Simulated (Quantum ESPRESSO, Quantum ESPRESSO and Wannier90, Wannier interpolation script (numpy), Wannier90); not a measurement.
# 1T MoS2 monolayer: spin Hall conductivity from Wannier functions

Aim: the intrinsic spin Hall conductivity of 1T MoS2 monolayer and its change with filling.

Method: PBE, plane waves, spinors with spin–orbit coupling; Wannier interpolation, in Quantum ESPRESSO and Wannier90.

## 1. Set-up

The cell holds 3 atoms: 1 Mo and 2 S. Its edges and angles: a = 3.553 Å, b = 3.553 Å, c = 15.990 Å, α = 90.0°, β = 90.0°, γ = 120.0°. own sheet built from covalent radii, 13 A of vacuum; start for a relaxation. Vacuum lies along c.

 

## 2. Coarse relaxation

The built sheet is only a guess, so atoms and in-plane cell are relaxed first, cheaply: no spin–orbit coupling and a coarse mesh. The height of the cell is held.

relax.in

```
&control
  calculation = 'vc-relax', prefix = 'w', outdir = './tmp', pseudo_dir = './pseudo', forc_conv_thr = 2e-03, etot_conv_thr = 1e-5, nstep = 45
/
&system
  ibrav = 0, nat = 3, ntyp = 2
  ecutwfc = 72
  occupations = 'smearing', smearing = 'fd', degauss = 0.003675
/
&electrons
  conv_thr = 1e-09, mixing_beta = 0.4, electron_maxstep = 100
/
&ions
/
&cell
  cell_dofree = '2Dxy', press_conv_thr = 2.0
/
CELL_PARAMETERS angstrom
 3.5534800000 0.0000000000 0.0000000000
 -1.7767400000 3.0774040000 0.0000000000
 0.0000000000 0.0000000000 15.9900000000
ATOMIC_SPECIES
 Mo 1.0 Mo.upf
 S 1.0 S.upf
ATOMIC_POSITIONS crystal
 Mo 0.0000000000 0.0000000000 0.5000000000
 S 0.3333333300 0.6666666700 0.5934616400
 S 0.6666666700 0.3333333300 0.4065383600
K_POINTS automatic
 5 5 1 0 0 0
```

Started as:

```sh
> OMP_NUM_THREADS=1 mpirun -n 4 pw.x -nk 4 -in relax.in > relax.out
```

Output:

```text
[excerpt: banner, timings and solver notes left out]
Program PWSCF v.7.5 starts
     bravais-lattice index     =            0
     lattice parameter (alat)  =       6.7151  a.u.
     unit-cell volume          =    1180.0039 (a.u.)^3
     number of atoms/cell      =            3
     number of atomic types    =            2
     number of electrons       =        26.00
     number of Kohn-Sham states=           17
[...]
Called by electrons:
     Called by c_bands:
     Called by *egterg:
     Called by h_psi:
                                        0.00s GPU  (     970 calls)
     General routines
     Parallel routines
=------------------------------------------------------------------------------=
   JOB DONE.
=------------------------------------------------------------------------------=
=------------------------------------------------------------------------------=
   JOB DONE.
=------------------------------------------------------------------------------=
[key lines of the parts left out:]
!    total energy              =    -184.83641546 Ry
the Fermi energy is     0.7726 ev
convergence has been achieved in  14 iterations
```

The job ended after 2.9 min (4 MPI ranks of Arm Neoverse N1, shared host; 12 min of CPU time).

Over 11 geometries the lattice constant goes from 3.553 to 3.202 Å and the thickness between the outer atoms from 2.99 to 3.15 Å; the total force ends at 0.0051 eV/Å.

## 3. Relaxation

A finer mesh and a tighter force limit carry the relaxation on; a new start also renews the basis for the changed cell.

relax.in

```
&control
  calculation = 'vc-relax', prefix = 'w', outdir = './tmp', pseudo_dir = './pseudo', forc_conv_thr = 4e-04, etot_conv_thr = 1e-5, nstep = 45
/
&system
  ibrav = 0, nat = 3, ntyp = 2
  ecutwfc = 72
  occupations = 'smearing', smearing = 'fd', degauss = 0.003675
/
&electrons
  conv_thr = 1e-09, mixing_beta = 0.4, electron_maxstep = 100
/
&ions
/
&cell
  cell_dofree = '2Dxy', press_conv_thr = 0.5
/
CELL_PARAMETERS angstrom
 3.2016853460 0.0000000000 0.0000000000
 -1.6008426730 2.7727408445 0.0000000000
 0.0000000000 0.0000000000 15.9900000000
ATOMIC_SPECIES
 Mo 1.0 Mo.upf
 S 1.0 S.upf
ATOMIC_POSITIONS crystal
 Mo 0.0000000000 -0.0000000000 0.5000000000
 S 0.3333333333 0.6666666667 0.5985917771
 S 0.6666666667 0.3333333333 0.4014082229
K_POINTS automatic
 8 8 1 0 0 0
```

Output:

```text
[excerpt: banner, timings and solver notes left out]
[banner, memory and clock lines left out]
     bravais-lattice index     =            0
     lattice parameter (alat)  =       6.0503  a.u.
     unit-cell volume          =     957.9283 (a.u.)^3
     number of atoms/cell      =            3
     number of atomic types    =            2
     number of electrons       =        26.00
     number of Kohn-Sham states=           17
[...]
total   stress  (Ry/bohr**3)                   (kbar)     P=       -0.52
  -0.00000316  -0.00000000  -0.00000000           -0.46       -0.00       -0.00
  -0.00000000  -0.00000316  -0.00000000           -0.00       -0.46       -0.00
   0.00000000   0.00000000  -0.00000423            0.00        0.00       -0.62
     XML data file, charge density, pseudopotentials, collected wavefunctions
                                        0.00s GPU  (     601 calls)
                                        0.00s GPU  (     601 calls)
[key lines of the parts left out:]
!    total energy              =    -184.83730017 Ry
the Fermi energy is     1.0755 ev
convergence has been achieved in  14 iterations
```

It took 93 s on 4 MPI ranks; 6.2 min of CPU time.

Over 5 geometries the lattice constant goes from 3.202 to 3.199 Å and the thickness between the outer atoms from 3.15 to 3.16 Å; the total force ends at 0.0011 eV/Å.

## 4. SCF on spinors

A spin Hall current needs spin–orbit coupling here, so the states are spinors from the start. The run fixes the density and the energy scale for the windows of the Wannier step.

scf.in

```
&control
  calculation = 'scf', prefix = 'w', outdir = './tmp', pseudo_dir = './pseudo'
/
&system
  ibrav = 0, nat = 3, ntyp = 2
  ecutwfc = 68
  occupations = 'smearing', smearing = 'fd', degauss = 0.003675
  nbnd = 39
  noncolin = .true., lspinorb = .true.
/
&electrons
  conv_thr = 1e-09, mixing_beta = 0.7, mixing_mode = 'TF', electron_maxstep = 100
/
CELL_PARAMETERS angstrom
 3.19903769 0.00000000 0.00000000
 -1.59951885 2.77044791 0.00000000
 0.00000000 0.00000000 15.99000000
ATOMIC_SPECIES
 Mo 1.0 Mo.upf
 S 1.0 S.upf
ATOMIC_POSITIONS crystal
 Mo -0.00000000 -0.00000000 0.50000000
 S 0.33333333 0.66666667 0.59877371
 S 0.66666667 0.33333333 0.40122629
K_POINTS automatic
 8 8 1 0 0 0
```

Started as:

```sh
> OMP_NUM_THREADS=1 mpirun -n 4 pw.x -nk 4 -in scf.in > scf.out
```

Output:

```text
[excerpt: banner, timings and solver notes left out]
[banner, memory and clock lines left out]
     bravais-lattice index     =            0
     lattice parameter (alat)  =       6.0453  a.u.
     unit-cell volume          =     956.3446 (a.u.)^3
     number of atoms/cell      =            3
     number of atomic types    =            2
     number of electrons       =        26.00
     number of Kohn-Sham states=           39
     kinetic-energy cutoff     =      68.0000  Ry
     charge density cutoff     =     272.0000  Ry
     scf convergence threshold =      1.0E-09
     mixing beta               =       0.7000
     number of iterations used =            8  TF        mixing
     Exchange-correlation= PBE
                           (   1   4   3   4   0   0   0)
     Non magnetic calculation with spin-orbit
     celldm(1)=   6.045305  celldm(2)=   0.000000  celldm(3)=   0.000000
     celldm(4)=   0.000000  celldm(5)=   0.000000  celldm(6)=   0.000000
     crystal axes: (cart. coord. in units of alat)
               a(1) = (   1.000000   0.000000   0.000000 )
               a(2) = (  -0.500000   0.866025   0.000000 )
               a(3) = (   0.000000   0.000000   4.998378 )
     reciprocal axes: (cart. coord. in units 2 pi/alat)
               b(1) = (  1.000000  0.577350 -0.000000 )
               b(2) = (  0.000000  1.154701  0.000000 )
               b(3) = (  0.000000 -0.000000  0.200065 )
     PseudoPot. # 1 for Mo read from file:
     ./pseudo/Mo.upf
     Pseudo is Norm-conserving + core correction, Zval = 14.0
     Generated using ONCVPSP code by D. R. Hamann
     PseudoPot. # 2 for S  read from file:
     ./pseudo/S.upf
     Pseudo is Norm-conserving + core correction, Zval =  6.0
     Generated using ONCVPSP code by D. R. Hamann
     atomic species   valence    mass     pseudopotential
     Mo               14.00     1.00000     Mo( 1.00)
     S                 6.00     1.00000     S ( 1.00)
     12 Sym. Ops., with inversion, found
   Cartesian axes
     site n.     atom                  positions (alat units)
         1        Mo     tau(   1) = (   0.0000000   0.0000000   2.4991891  )
         2        S      tau(   2) = (  -0.0000000   0.5773503   2.9928974  )
         3        S      tau(   3) = (   0.5000000   0.2886751   2.0054807  )
     number of k points=    10  Fermi-Dirac smearing, width (Ry)=  0.0037
                       cart. coord. in units 2pi/alat
        k(    1) = (   0.0000000   0.0000000   0.0000000), wk =   0.0156250
[... cut ...]
   -12.1983 -12.1983 -11.4757 -11.4757  -5.7809  -5.7809  -4.0829  -4.0829
    -3.7319  -3.7319  -2.9606  -2.9606  -1.7514  -1.7514  -0.9760  -0.9760
    -0.5418  -0.5418   2.0910   2.0910   2.8283   2.8283   4.4328   4.4328
     5.3028   5.3028   6.0828   6.0828   7.1640   7.1640   8.1184
          k = 0.1250 0.2165 0.0000 (  9050 PWs)   bands (ev):
   -60.7121 -60.7121 -36.4904 -36.4904 -34.0325 -34.0325 -33.9626 -33.9626
   -13.0443 -13.0443 -12.3646 -12.3646  -4.3976  -4.3976  -4.0602  -4.0602
    -2.8718  -2.8718  -1.9671  -1.9671  -1.8308  -1.8308  -0.7990  -0.7990
     0.1924   0.1924   1.2879   1.2879   1.8022   1.8022   3.6805   3.6805
     3.8063   3.8063   6.4848   6.4849   6.8798   6.8798   7.9839
          k = 0.1250 0.3608 0.0000 (  9052 PWs)   bands (ev):
   -60.6997 -60.6997 -36.5295 -36.5295 -34.1156 -34.1156 -33.9671 -33.9671
   -12.3839 -12.3839 -12.1097 -12.1097  -4.4835  -4.4835  -4.1416  -4.1416
    -3.4923  -3.4923  -2.8575  -2.8575  -1.9818  -1.9818  -1.3565  -1.3565
     0.2485   0.2485   1.3340   1.3340   2.4106   2.4106   3.4570   3.4570
     4.6145   4.6145   7.5341   7.5341   7.8764   7.8767   8.1513
          k = 0.1250 0.5052 0.0000 (  9075 PWs)   bands (ev):
   -60.6910 -60.6910 -36.5583 -36.5583 -34.1738 -34.1738 -33.9687 -33.9687
   -12.1093 -12.1093 -11.5966 -11.5966  -5.3877  -5.3877  -4.2890  -4.2890
    -3.4352  -3.4352  -3.0195  -3.0195  -2.0593  -2.0593  -1.8074  -1.8074
     0.1978   0.1978   1.8871   1.8871   2.6674   2.6674   3.7871   3.7871
     5.1518   5.1518   7.0901   7.0901   7.5937   7.5937   9.0120
          k = 0.2500 0.4330 0.0000 (  9074 PWs)   bands (ev):
   -60.6910 -60.6910 -36.5568 -36.5568 -34.1640 -34.1640 -33.9812 -33.9812
   -11.9279 -11.9279 -11.8083 -11.8083  -4.7974  -4.7974  -4.3977  -4.3977
    -3.2251  -3.2251  -3.1242  -3.1242  -2.8946  -2.8946  -1.9395  -1.9395
     1.0270   1.0270   1.2091   1.2091   2.6446   2.6446   3.2794   3.2794
     5.0829   5.0829   8.0363   8.0364   8.3861   8.3864   8.5296
          k = 0.2500 0.5774 0.0000 (  9082 PWs)   bands (ev):
   -60.6873 -60.6873 -36.5679 -36.5679 -34.1835 -34.1835 -33.9876 -33.9876
   -11.8175 -11.8175 -11.5684 -11.5684  -4.9504  -4.9504  -4.4331  -4.4331
    -3.6708  -3.6708  -2.9926  -2.9926  -2.9234  -2.9234  -2.2422  -2.2422
     0.9992   0.9992   1.8403   1.8403   2.1698   2.1698   3.7607   3.7607
     4.7785   4.7785   7.8025   7.8025   8.3095   8.3095   9.4298
     the Fermi energy is     1.0743 ev
!    total energy              =    -184.82525993 Ry
     estimated scf accuracy    <          6.5E-10 Ry
     smearing contrib. (-TS)   =      -0.00112933 Ry
     internal energy E=F+TS    =    -184.82413061 Ry
     The total energy is F=E-TS. E is the sum of the following terms:
     one-electron contribution =    -779.68065086 Ry
     hartree contribution      =     391.32219190 Ry
     xc contribution           =     -33.29685014 Ry
     ewald contribution        =     236.83117849 Ry
     convergence has been achieved in  18 iterations
     XML data file, charge density, pseudopotentials, collected wavefunctions
                                        0.00s GPU  (     341 calls)
                                        0.00s GPU  (     341 calls)
```

Wall time 1.8 min (4 MPI ranks); 7.1 min of CPU time.

This step gave:

```
Fermi energy : 1.074 eV
```

The run, held to time reversal, converged; its Fermi energy lies at 1.07 eV on this program's zero.

## 5. States along a path

A path that lies mostly off the mesh serves as the test of the interpolation.

bands.in

```
&control
  calculation = 'bands', prefix = 'w', outdir = './tmp', pseudo_dir = './pseudo', verbosity = 'low'
/
&system
  ibrav = 0, nat = 3, ntyp = 2
  ecutwfc = 68
  occupations = 'smearing', smearing = 'fd', degauss = 0.003675
  nbnd = 39
  noncolin = .true., lspinorb = .true.
/
&electrons
  conv_thr = 1e-09, mixing_beta = 0.7, mixing_mode = 'TF', electron_maxstep = 100, diago_full_acc = .true.
/
CELL_PARAMETERS angstrom
 3.19903769 0.00000000 0.00000000
 -1.59951885 2.77044791 0.00000000
 0.00000000 0.00000000 15.99000000
ATOMIC_SPECIES
 Mo 1.0 Mo.upf
 S 1.0 S.upf
ATOMIC_POSITIONS crystal
 Mo -0.00000000 -0.00000000 0.50000000
 S 0.33333333 0.66666667 0.59877371
 S 0.66666667 0.33333333 0.40122629
K_POINTS crystal_b
4
 0.00000000 0.00000000 0.00000000 10
 0.50000000 0.00000000 0.00000000 10
 0.33333333 0.33333333 0.00000000 10
 0.00000000 0.00000000 0.00000000 10
```

Started as:

```sh
> OMP_NUM_THREADS=1 mpirun -n 4 pw.x -nk 4 -in bands.in > bands.out
```

Output:

```text
[excerpt: banner, timings and solver notes left out]
[banner, memory and clock lines left out]
     bravais-lattice index     =            0
     lattice parameter (alat)  =       6.0453  a.u.
     unit-cell volume          =     956.3446 (a.u.)^3
     number of atoms/cell      =            3
     number of atomic types    =            2
     number of electrons       =        26.00
     number of Kohn-Sham states=           39
     kinetic-energy cutoff     =      68.0000  Ry
     charge density cutoff     =     272.0000  Ry
     Exchange-correlation= PBE
[...]
4.2099   4.2099   5.6526   5.6526   5.9616   5.9616   7.1420
          k = 0.0000 0.0000 0.0000 (  8977 PWs)   bands (ev):
   -60.7262 -60.7262 -36.4486 -36.4486 -33.9692 -33.9692 -33.9233 -33.9233
   -13.7108 -13.7108 -12.5715 -12.5715  -5.2430  -5.2430  -2.8161  -2.8161
    -2.7821  -2.7821  -1.8511  -1.8511   0.0948   0.0948   0.1543   0.1543
     0.2549   0.2549   0.7712   0.7712   0.8599   0.8599   4.2299   4.2299
     4.2576   4.2576   5.5754   5.5754   5.8844   5.8844   7.0463
     XML data file, pseudopotentials, collected wavefunctions
                                        0.00s GPU  (     512 calls)
                                        0.00s GPU  (     512 calls)
```

The job ended after 2.4 min (4 MPI ranks; 9.7 min of CPU time).

## 6. Non-self-consistent run

This interface needs every point of a uniform mesh, without symmetry, and many empty states for the outer window.

nscf.in

```
&control
  calculation = 'nscf', prefix = 'w', outdir = './tmp', pseudo_dir = './pseudo', verbosity = 'low'
/
&system
  ibrav = 0, nat = 3, ntyp = 2
  ecutwfc = 68
  occupations = 'smearing', smearing = 'fd', degauss = 0.003675
  nbnd = 102
  noncolin = .true., lspinorb = .true.
  nosym = .true., noinv = .true.
/
&electrons
  conv_thr = 1e-09, mixing_beta = 0.7, mixing_mode = 'TF', electron_maxstep = 100, diago_full_acc = .true.
/
CELL_PARAMETERS angstrom
 3.19903769 0.00000000 0.00000000
 -1.59951885 2.77044791 0.00000000
 0.00000000 0.00000000 15.99000000
ATOMIC_SPECIES
 Mo 1.0 Mo.upf
 S 1.0 S.upf
ATOMIC_POSITIONS crystal
 Mo -0.00000000 -0.00000000 0.50000000
 S 0.33333333 0.66666667 0.59877371
 S 0.66666667 0.33333333 0.40122629
K_POINTS crystal
25
 0.0000000000 0.0000000000 0.0000000000 0.04000000
 0.0000000000 0.2000000000 0.0000000000 0.04000000
 0.0000000000 0.4000000000 0.0000000000 0.04000000
 ... (the rest of the uniform mesh)
```

Started as:

```sh
> OMP_NUM_THREADS=1 mpirun -n 4 pw.x -nk 4 -in nscf.in > nscf.out
```

Output:

```text
[excerpt: banner, timings and solver notes left out]
[banner, memory and clock lines left out]
     bravais-lattice index     =            0
     lattice parameter (alat)  =       6.0453  a.u.
     unit-cell volume          =     956.3446 (a.u.)^3
     number of atoms/cell      =            3
     number of atomic types    =            2
     number of electrons       =        26.00
     number of Kohn-Sham states=          102
     kinetic-energy cutoff     =      68.0000  Ry
     charge density cutoff     =     272.0000  Ry
[...]
15.9159  15.9159  16.2303  16.2303  16.6569  16.6569  16.8323  16.8323
    16.9201  16.9201  17.2765  17.2765  17.8768  17.8768  18.3858  18.3858
    19.3836  19.3836  19.5713  19.5713  20.4650  20.4650  20.7663  20.7663
    20.8206  20.8206  21.5069  21.5069  21.5658  21.5658  22.3103  22.3103
    22.8361  22.8361  23.9297  23.9297  23.9602  23.9602
     the Fermi energy is     0.7703 ev
     (compare with:     1.0743 eV, computed in scf)
     XML data file, pseudopotentials, collected wavefunctions
                                        0.00s GPU  (     496 calls)
                                        0.00s GPU  (     496 calls)
```

Run time: 8.6 min. Hardware: 4 MPI ranks.

## 7. Overlaps, projections and spin matrices

Overlaps between neighbouring points give spreads and the position operator; the spin matrices serve the spin current.

pw2wan.in

```
&inputpp
  outdir = './tmp', prefix = 'w', seedname = 'w'
  write_mmn = .true., write_amn = .true., write_spn = .true., spn_formatted = .true.
/
```

Started as:

```sh
> OMP_NUM_THREADS=1 mpirun -n 4 pw2wannier90.x -in pw2wan.in > pw2wannier90.out
```

Output:

```text
[excerpt: banner, timings and solver notes left out]
[banner, memory and clock lines left out]
     Reading nscf_save data
     ./tmp/w.save/
     IMPORTANT: XC functional enforced from input :
     Exchange-correlation= PBE
                           (   1   4   3   4   0   0   0)
     Any further DFT definition will be discarded
     Please, verify this is what you really want
     Reading collected, re-writing distributed wavefunctions
      Spin CASE ( non-collinear )
  Wannier mode is: standalone
  -----------------
  *** Reading nnkp
  -----------------
[...]
0.000000    0.000000    2.499189  2  1  1    1.000000
[... cut ...]
  *** Compute  A projections
  Number of local k points =       25
  AMN calculated
  ---------------
  *** Compute  M
  ---------------
  Number of local k points =       25
  MMN calculated
  ------------------
  *** Compute  Spin
  ------------------
  Number of local k points =       25
  SPIN calculated
  *** Orbital terms are not computed
  *** SHC terms are not computed
  ----------------
  *** Write bands
  ----------------
  *** Plot info is not printed
  *** Parity info is not printed
  ------------
  *** Stop pp
  ------------
     Internal routines:
     Internal routines:
```

Wall time 52 s (4 MPI ranks); 3.5 min of CPU time.

[end of part 1 of 3]

[Logs and program files are shortened in this print: banners, set-up blocks, solver, clock and traceback lines can be left out without a mark of their own.]

[Logs are printed without paths, hosts, clocks, repeated set-up lines and the standing remarks that a program may print on its own settings, such as how far it seeks lower states.]

[Hosts, paths, dates, database ids (printed as entryN), source tags and the programs' standing remarks are cut or masked in the printed files.]

[Where a cell is said to come from a database of computed structures, the database is the Materials Project.]

[Lattice constants of own cells that a recipe calls measured were typed without a cited source.]
